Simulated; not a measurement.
**V_N-V_Al in AlN (F-43m), charge −1**

Aim: the structure, spin and electronic states of V_N-V_Al in AlN (F-43m) with charge −1. The model is a cell of 54 host atoms with 1 N and 1 Al taken out.

Method: plane-wave PAW DFT, r2SCAN, HSE06 and PBE0; relaxation and single points of a defect supercell at fixed charge in a uniform background.

Most raw output is cut from this account.

**1. The structure**

The cell holds 52 atoms: 26 Al and 26 N. Its edges and angles: a = 9.269 Å, b = 9.269 Å, c = 9.269 Å, α = 60.0°, β = 60.0°, γ = 60.0°. It derives from AlN (space group F-43m). Nearest the centre at fractional (0.375, 0.375, 0.542): N28 at 2.38 Å, N12 at 2.38 Å, N24 at 2.38 Å, Al31 at 2.38 Å, Al43 at 2.38 Å, Al27 at 2.38 Å, Al33 at 3.23 Å, Al45 at 3.23 Å. The cell carries charge −1.

Structure file:

```xyz
52
Lattice="0.0000 6.5542 6.5542 6.5542 0.0000 6.5542 6.5542 6.5542 0.0000" Properties=species:S:1:pos:R:3 pbc="T T T"
Al    0.0000    0.0000    0.0000
N     1.0924    1.0924    1.0924
Al    2.1847    2.1847    0.0000
N     3.2771    3.2771    1.0924
Al    4.3695    4.3695    0.0000
N     5.4618    5.4618    1.0924
Al    2.1847    0.0000    2.1847
N     3.2771    1.0924    3.2771
Al    4.3695    2.1847    2.1847
N     5.4618    3.2771    3.2771
Al    6.5542    4.3695    2.1847
N     7.6466    5.4618    3.2771
Al    4.3695    0.0000    4.3695
N     5.4618    1.0924    5.4618
Al    6.5542    2.1847    4.3695
N     7.6466    3.2771    5.4618
Al    8.7389    4.3695    4.3695
N     9.8313    5.4618    5.4618
Al    0.0000    2.1847    2.1847
N     1.0924    3.2771    3.2771
Al    2.1847    4.3695    2.1847
N     3.2771    5.4618    3.2771
Al    4.3695    6.5542    2.1847
N     5.4618    7.6466    3.2771
Al    2.1847    2.1847    4.3695
N     3.2771    3.2771    5.4618
Al    4.3695    4.3695    4.3695
N     7.6466    7.6466    5.4618
Al    4.3695    2.1847    6.5542
N     5.4618    3.2771    7.6466
Al    6.5542    4.3695    6.5542
N     7.6466    5.4618    7.6466
Al    8.7389    6.5542    6.5542
N     9.8313    7.6466    7.6466
Al    0.0000    4.3695    4.3695
N     1.0924    5.4618    5.4618
Al    2.1847    6.5542    4.3695
N     3.2771    7.6466    5.4618
Al    4.3695    8.7389    4.3695
N     5.4618    9.8313    5.4618
Al    2.1847    4.3695    6.5542
N     3.2771    5.4618    7.6466
Al    4.3695    6.5542    6.5542
N     5.4618    7.6466    7.6466
Al    6.5542    8.7389    6.5542
N     7.6466    9.8313    7.6466
Al    4.3695    4.3695    8.7389
N     5.4618    5.4618    9.8313
Al    6.5542    6.5542    8.7389
N     7.6466    7.6466    9.8313
Al    8.7389    8.7389    8.7389
N     9.8313    9.8313    9.8313
```

Known beforehand: the electronic dielectric constant, 4.64, and the static one, 8.51, computed on the host (DFPT, PBEsol, on the r2SCAN cell), and a cell off the functional's own equilibrium shifts the ionic part.

The cell's shortest repeat is 9.3 Å.

The total moment is held at 1 μB.

**2. Geometry, r2SCAN**

Random displacements of about 0.05 Å break the site symmetry at the start, so that the relaxation can reach a distorted minimum if there is one. Forces are taken at one point at (¼, ¼, ¼). The cell holds 1 electron more than the neutral one, with a uniform background that keeps it neutral on the whole. The electron count is odd, so at least one spin is unpaired; this run locks the moment at 1 μB.

qm1_M1.relax/input.yaml

```yaml
crystal:
  lattice:
    - [0.0, 2.18472995, 2.18472995]
    - [2.18472995, 0.0, 2.18472995]
    - [2.18472995, 2.18472995, 0.0]
  atoms:
    - { symbol: Al, position: [0.0, 0.0, 0.0] }
    - { symbol: "N", position: [0.25, 0.25, 0.25] }
  supercell: [3, 3, 3]
  defects: [{ vacancy: 27 }, { vacancy: 28 }]
total_charge: -1
basis:
  ecutwfc: 500
  xc_grid: 2
hamiltonian:
  xc: r2scan
  pseudopotentials: { kind: paw, paw: { folder: soft_1 } }
kpoints:
  mp_grid: { grid: [1, 1, 1], shift: [0.25, 0.25, 0.25] }
magnetization:
  spin_polarized: true
  initial_magnetization: 1
  spin_locking: { lock_magnetization: hard }
scf:
  occupations: { method: fixed }
  max_iter: 100
output:
  forces: true
  charged_corrections:
    epsilon: 4.64
    static_epsilon: 8.51
    defect_position: [0.375, 0.375, 0.541667]
relax:
  f_tol: 0.02
  max_steps: 60
  random_displacement: { amplitude: 0.05, seed: 3563 }
checkpoint:
  write: "../qm1_M1.relax.run"
  compress: false
  write_wavefunctions: true
  write_every: 100000
```

Command:

```
dft run input.yaml --threads 8 --pin off --max-ram 18841MiB --backend cpu --events-out ev --progress --plain --runs-dir out
```

Run time: 50 s. Hardware: 8 threads of Arm Neoverse V2, shared host; peak memory 1.8 GiB; 6.4 min of CPU time.

Relaxation path:

```csv
step,energy less that of the first step (eV),largest force component (eV/Å)
1,0.0000,2.8193
2,-1.8082,1.4046
3,-2.3689,0.4351
4,-2.2685,1.0402
5,-2.3923,0.0149
```

Relaxation step 4 was tried and not accepted.

The atoms that moved most (Å, from the sites as typed, ahead of the random displacement, the mean shift of all atoms taken out):

```csv
atom,dx,dy,dz,length
N24,-0.122,0.124,-0.129,0.217
N12,0.095,-0.102,-0.109,0.177
N28,0.088,0.096,0.089,0.157
Al33,-0.034,0.027,-0.036,0.057
Al31,-0.041,0.027,-0.021,0.053
Al43,0.026,-0.042,-0.010,0.050
Al45,0.028,-0.028,-0.026,0.048
Al27,0.022,0.014,0.038,0.046
```

The largest force component ends at 0.0149 eV/Å, within the tolerance of 0.02 eV/Å. The energy fell by 2.39 eV, counted from the randomly displaced start.

The atoms nearest to the centre after the run:

```csv
atom,distance (Å)
Al31,2.340
Al27,2.344
Al43,2.344
N28,2.531
N12,2.548
N24,2.583
Al33,3.193
Al45,3.200
Al17,3.200
N38,3.207
N22,3.208
Al39,3.213
N10,3.218
N16,3.219
N44,3.223
N32,3.224
```

**3. Relaxing the atoms, HSE06**

A change of functional changes the forces, most of all where a carrier localises, so the structure is relaxed again under HSE06.

qm1_M1.hrelax/input.yaml

```yaml
crystal:
  checkpoint: "../qm1_M1.relax.run"
  host: checkpoint
total_charge: -1
basis:
  ecutwfc: 420
  xc_grid: 2
hamiltonian:
  xc: hse06
  pseudopotentials: { kind: paw, paw: { folder: soft_1 } }
kpoints:
  mp_grid: { grid: [1, 1, 1], shift: [0.25, 0.25, 0.25] }
magnetization:
  spin_polarized: true
  initial_magnetization: 1
  spin_locking: { lock_magnetization: hard }
scf:
  occupations: { method: fixed }
  max_iter: 100
output:
  forces: true
  charged_corrections:
    epsilon: 4.64
    static_epsilon: 8.51
    defect_position: [0.375, 0.375, 0.541667]
relax:
  f_tol: 0.03
  max_steps: 40
  escape_saddle: false
checkpoint:
  write: "../qm1_M1.hrelax.run"
  compress: false
  write_wavefunctions: true
  write_every: 100000
```

The job ended after 4.6 min (8 threads; peak memory 2.1 GiB).

The steps of the relaxation:

```csv
step,energy less that of the first step (eV),largest force component (eV/Å)
1,0.0000,0.1251
2,-0.0037,0.1021
3,-0.0087,0.1275
4,-0.0130,0.0613
5,-0.0143,0.0230
```

The atoms that moved most (Å):

```csv
atom,dx,dy,dz,length
N12,-0.020,0.017,0.019,0.033
N24,-0.014,0.019,-0.014,0.027
Al19,0.013,0.012,-0.015,0.023
Al39,-0.012,0.014,0.012,0.022
Al7,-0.010,-0.013,0.012,0.020
Al23,-0.007,-0.013,-0.013,0.019
Al11,0.013,0.006,0.011,0.018
Al17,-0.009,0.007,-0.014,0.018
```

The largest force component ends at 0.0230 eV/Å, within the tolerance of 0.03 eV/Å. The energy fell by 0.01 eV.

The atoms nearest to the centre after the run:

```csv
atom,distance (Å)
Al31,2.339
Al27,2.350
Al43,2.351
N12,2.517
N28,2.533
N24,2.609
Al33,3.190
Al17,3.191
N38,3.203
N22,3.204
Al45,3.205
Al11,3.214
N10,3.220
N16,3.222
N44,3.223
N32,3.223
```

**4. Levels and charges at this geometry**

Defect states can disperse in a cell of this size, so the energy is taken again at a 2×2×2 shifted mesh, on the relaxed structure. This run also reports how far each state near the gap is spread, and the spin density at the nuclei.

The sampling is now a 2×2×2 shifted mesh.

qm1_M1.hyb/input.yaml

```yaml
crystal:
  checkpoint: "../qm1_M1.hrelax.run"
  host: checkpoint
total_charge: -1
basis:
  ecutwfc: 420
  xc_grid: 2
hamiltonian:
  xc: hse06
  pseudopotentials: { kind: paw, paw: { folder: soft_1 } }
kpoints:
  mp_grid: { grid: [2, 2, 2], shift: [0.5, 0.5, 0.5] }
magnetization:
  spin_polarized: true
  initial_magnetization: 1
  spin_locking: { lock_magnetization: hard }
scf:
  occupations: { method: fixed }
  max_iter: 100
output:
  forces: true
  charged_corrections:
    epsilon: 4.64
    static_epsilon: 8.51
    defect_position: [0.375, 0.375, 0.541667]
  eigenvalues: true
  eigenstates: { localisation: true }
  populations: true
  efg: {}
  write_density: true
  write_potential: true
  volumetric_format: npy
checkpoint:
  read: "../qm1_M1.hrelax.run"
  write: "../qm1_M1.hyb.run"
  compress: false
  write_wavefunctions: false
  write_every: 100000
```

The job ended after 5.4 min (8 threads; peak memory 9.2 GiB; 41 min of CPU time).

Under HSE06 at a 2×2×2 shifted mesh the largest force component on this structure is 0.35 eV/Å, so it isn't at rest in these settings.

From eigenstates.tsv, first k-point; energies on the run's zero. The participation number counts the atoms that a state is spread over, of 52; bands count from 0.

```csv
spin,band,energy (eV),occupation,participation,largest share on,share
down,98,5.432,1.00,11.8,N28,0.21
down,99,5.505,1.00,16.7,N28,0.14
down,100,5.538,1.00,14.8,N28,0.17
down,101,5.926,1.00,6.1,N28,0.31
down,102,6.627,1.00,10.1,Al31,0.16
down,103,7.189,1.00,4.7,N28,0.37
down,104,8.295,0.00,2.8,N24,0.58
down,105,10.909,0.00,18.2,Al31,0.12
down,106,11.270,0.00,23.9,Al27,0.11
down,107,11.417,0.00,46.8,Al3,0.04
down,108,11.641,0.00,43.1,Al27,0.05
up,99,5.403,1.00,11.8,N28,0.20
up,100,5.491,1.00,13.7,N28,0.20
up,101,5.516,1.00,17.1,N12,0.16
up,102,6.139,1.00,6.3,N28,0.35
up,103,6.623,1.00,8.8,N12,0.24
up,104,6.979,1.00,5.3,N28,0.31
up,105,10.896,0.00,17.7,Al31,0.12
up,106,11.243,0.00,21.4,Al27,0.12
up,107,11.406,0.00,46.8,Al3,0.04
up,108,11.622,0.00,43.1,Al27,0.05
up,109,11.657,0.00,36.8,Al43,0.07
```

Under HSE06 at the first k-point of a 2×2×2 shifted mesh, the highest filled state is spin down, spread over 5 of 52 atoms, and the lowest empty one, 1.11 eV above it, is spin down, spread over 3 of 52 atoms.

Löwdin populations of the atoms near the centre, and their excess over far atoms of the same element, which can also hold differences between inequivalent host sites (the log counts sites from 0):

```csv
atom,distance from the centre (Å),electrons,excess
Al31,2.34,2.145,0.230
Al27,2.35,2.135,0.220
Al43,2.35,2.145,0.230
N12,2.52,6.055,0.015
N28,2.53,6.069,0.029
N24,2.61,5.750,-0.290
Al33,3.19,1.925,0.010
Al17,3.19,1.930,0.015
```

The largest moments in the atoms' spheres: N24 0.54, N12 0.05, N52 0.04, N28 0.04, N34 0.04, N30 0.03 μB.

Isotropic hyperfine couplings from the contact spin densities (Fermi contact term with core polarisation, no dipolar part), the largest:

```csv
atom,isotope,distance from the centre (Å),contact spin density (e/Å³),A (MHz)
Al39,27Al,3.23,-0.173,-29.9
Al23,27Al,3.24,-0.165,-28.5
Al19,27Al,3.93,-0.163,-28.1
N24,14N,2.61,0.578,27.7
N12,14N,2.52,0.101,4.8
Al27,27Al,2.35,0.0276,4.8
Al43,27Al,2.35,0.0211,3.6
N28,14N,2.53,0.0679,3.3
Al11,27Al,3.21,-0.0173,-3.0
Al31,27Al,2.34,-0.0170,-2.9
```

Spin density in the ac plane at fractional y = 0.375, through the centre, with atoms of Al and N within 0.45 Å of it.

Ten even steps from '_' (-0.07 × 1e-2 e/Å³) to '@' (7.64 × 1e-2 e/Å³), each cell a mean:
```
____________________________________________________
____________________________________________________
____________________________________________________
____________________________________________________
__..==--..________..--::____________________________
____%%@@--________..++%%::__________________________
____--**--__________..==--__________________________
______....____________....__________________________
____________________________________________________
____________________________________________________
____________________________________________________
____________________________________________________
____________________________________________________
____________________________________________________
____________________________________________________
____________________________________________________
____________________________________________________
____________________________________________________
____________________________________________________
____________________________________________________
____________________________________________________
____________________________________________________
____________________________________________________
____________________________________________________
```
Columns run along a (9.3 Å), rows up along c (9.3 Å). Atoms in or near the plane, at fractional coordinates: Al at (0.00, 0.00), N at (0.08, 0.08), Al at (0.00, 0.33), N at (0.08, 0.42), Al at (0.00, 0.67), N at (0.06, 0.76), Al at (0.33, 0.99), N at (0.42, 0.09), Al at (0.33, 0.33), N at (0.42, 0.76), Al at (0.67, 0.00), N at (0.75, 0.08), Al at (0.66, 0.33), N at (0.75, 0.42) and more.

Valence density in the ac plane at fractional y = 0.375, through the centre, with atoms of Al and N within 0.45 Å of it. It is the smooth field of the valence electrons, not physical close to the nuclei.

Ten even steps from '0' (0.0 e/Å³) to '9' (3.0 e/Å³), each cell a mean:
```
00000000000000000000000000
00000000000000000000000000
11100000112100000111000001
34310000124420000133200001
47731000026852000258621001
37962000014884100148962001
13552000001454200025763100
01221000000122100001232100
00000000000000000000011000
00000000000000000000000000
11100000000000000111000000
23310000000000000133200000
26852000000000000258621000
25984100000000000148952000
13675210000000000125753100
01232110000000000001232100
00011000000000000000011000
00000000000000000000000000
11100000111100000111000000
24310000134310000233200001
36852000137741000258621001
26994100137973100148952000
13675210013664100025753100
01222100001222100001222100
```
Columns run along a (9.3 Å), rows up along c (9.3 Å). Atoms in or near the plane, at fractional coordinates: Al at (0.00, 0.00), N at (0.08, 0.08), Al at (0.00, 0.33), N at (0.08, 0.42), Al at (0.00, 0.67), N at (0.06, 0.76), Al at (0.33, 0.99), N at (0.42, 0.09), Al at (0.33, 0.33), N at (0.42, 0.76), Al at (0.67, 0.00), N at (0.75, 0.08), Al at (0.66, 0.33), N at (0.75, 0.42) and more.

Electrostatic potential energy in the ac plane at fractional y = 0.375, through the centre, with atoms of Al and N within 0.45 Å of it. With pseudopotentials it is smooth inside the atoms' cores, unlike the true potential.

Values in eV, 13 rows by 16 columns, each cell a mean:
```
  3  -3   8   6  -3   4  -4   6   8  -1   2  -3   1   9   3  -1
 -2   1  10  11   9   1  -3   6  10   9   3  -2   3  10  10   6
-10 -21   5  14  14  11 -15 -17   5   6   6 -12 -18   4   7   7
 -4 -13  -1  14  14  14   6 -11  -3  -4  -1  -5 -18  -7  -3  -2
  4  -1  10  14  14  14  14  13   8  -2   7  -2   3   8   0   2
 -4  -1   8  12  13  13  13  13  11   7  -1  -4   3   9   9   1
 -1 -13   4   9   8  11  13  12   9   8   7  -8  -8   8   8   8
 -3 -23 -17   0  -5  -1   8  11   4  -5  -2 -10 -26  -7  -2  -3
  0  -1   2   1  -2   6  -3   8   5  -5   7  -3   1   4  -3   3
 -3  -3   8   8   0  -2  -6   4   9   2  -2  -5   1   9   6  -3
  0  -4   8  10   9   4  -6   4   9   9   6  -4   1   9  10   8
 -3 -27 -12   5   2   2 -21 -21   3   1   3 -13 -26  -2   3   2
 -2  -5  -6  -1  -3   0  -4  -7   0  -5   1  -3  -7  -1  -4   0
```
Columns run along a (9.3 Å; values clipped at the 3rd and 97th percentile), rows up along c (9.3 Å). Atoms in or near the plane, at fractional coordinates: Al at (0.00, 0.00), N at (0.08, 0.08), Al at (0.00, 0.33), N at (0.08, 0.42), Al at (0.00, 0.67), N at (0.06, 0.76), Al at (0.33, 0.99), N at (0.42, 0.09), Al at (0.33, 0.33), N at (0.42, 0.76), Al at (0.67, 0.00), N at (0.75, 0.08), Al at (0.66, 0.33), N at (0.75, 0.42) and more.

**5. Single point, PBE0**

PBE0 on the same structure is run to see how far the result rests on the functional.

qm1_M1.hyb2/input.yaml, as its differences from qm1_M1.hyb/input.yaml of step 4:

```diff
@@ -8,3 +8,3 @@
 hamiltonian:
-  xc: hse06
+  xc: pbe0
   pseudopotentials: { kind: paw, paw: { folder: soft_1 } }
@@ -26,11 +26,5 @@
   eigenvalues: true
-  eigenstates: { localisation: true }
-  populations: true
-  efg: {}
-  write_density: true
-  write_potential: true
-  volumetric_format: npy
 checkpoint:
   read: "../qm1_M1.hrelax.run"
-  write: "../qm1_M1.hyb.run"
+  write: "../qm1_M1.hyb2.run"
   compress: false
```

Elapsed: 5.7 min, on 8 threads; peak memory 9.1 GiB.

Under PBE0 at a 2×2×2 shifted mesh the largest force component on this structure is 0.37 eV/Å, so it isn't at rest in these settings. Filled and empty levels lie 1.51 eV apart.

The largest moments in the atoms' spheres: N24 0.55, N12 0.05, N52 0.04, N28 0.04, N34 0.03, N30 0.03 μB.

**6. Results**

```json
{"charge": "−1", "total moment": "1.00 μB, locked in the input", "energy gained in the first finished relaxation of this state as set up": "2.39 eV, from the randomly displaced start", "largest displacement from the ideal sites (HSE06)": "0.25 Å, counted against the far atoms", "atoms nearest to the centre (HSE06)": "Al 2.34, Al 2.35, Al 2.35, N 2.52, N 2.53, N 2.61 Å", "highest filled state at the first k-point": "spin down, spread over 5 of 52 atoms", "lowest empty state at the first k-point": "1.11 eV above it, spin down, spread over 3 of 52 atoms", "largest moment in an atom's sphere": "0.55 μB on N24, 2.6 Å from the centre"}
```

What this shows: At charge −1 the cell relaxes by 2.39 eV from its start (a figure that depends in part on that start) in its first finished relaxation; after the last one (HSE06) atoms stand up to 0.25 Å from the ideal sites; at the first k-point the highest filled state is spread over 5 of 52 atoms and the lowest empty one lies 1.11 eV above it. The energy fell by 2.392 eV from the randomly displaced start; against the sites as typed, N24 ends farthest off, by 0.22 Å, once the mean shift is taken out. Under HSE06, first to last step the energy falls by 0.014 eV; the largest move, 0.033 Å, is that of N12. Under HSE06 at a 2×2×2 shifted mesh the largest force component on this structure is 0.35 eV/Å, so it isn't at rest in these settings. What this leaves open: the structures are those of HSE06; force components of up to 0.37 eV/Å remain in a run at the final settings.

[Logs are printed without paths, hosts, clocks, repeated set-up lines and the standing remarks that a program may print on its own settings, such as how far it seeks lower states.]

[Hosts, paths, dates, database ids (printed as entryN), source tags and the programs' standing remarks are cut or masked in the printed files.]

[A defect's name tells the site on which it was built; relaxed atoms can leave that site.]

[For some hosts the program warned that the k-mesh of the response run may be too coarse for force constants and the static dielectric constant; such warnings are not shown here.]
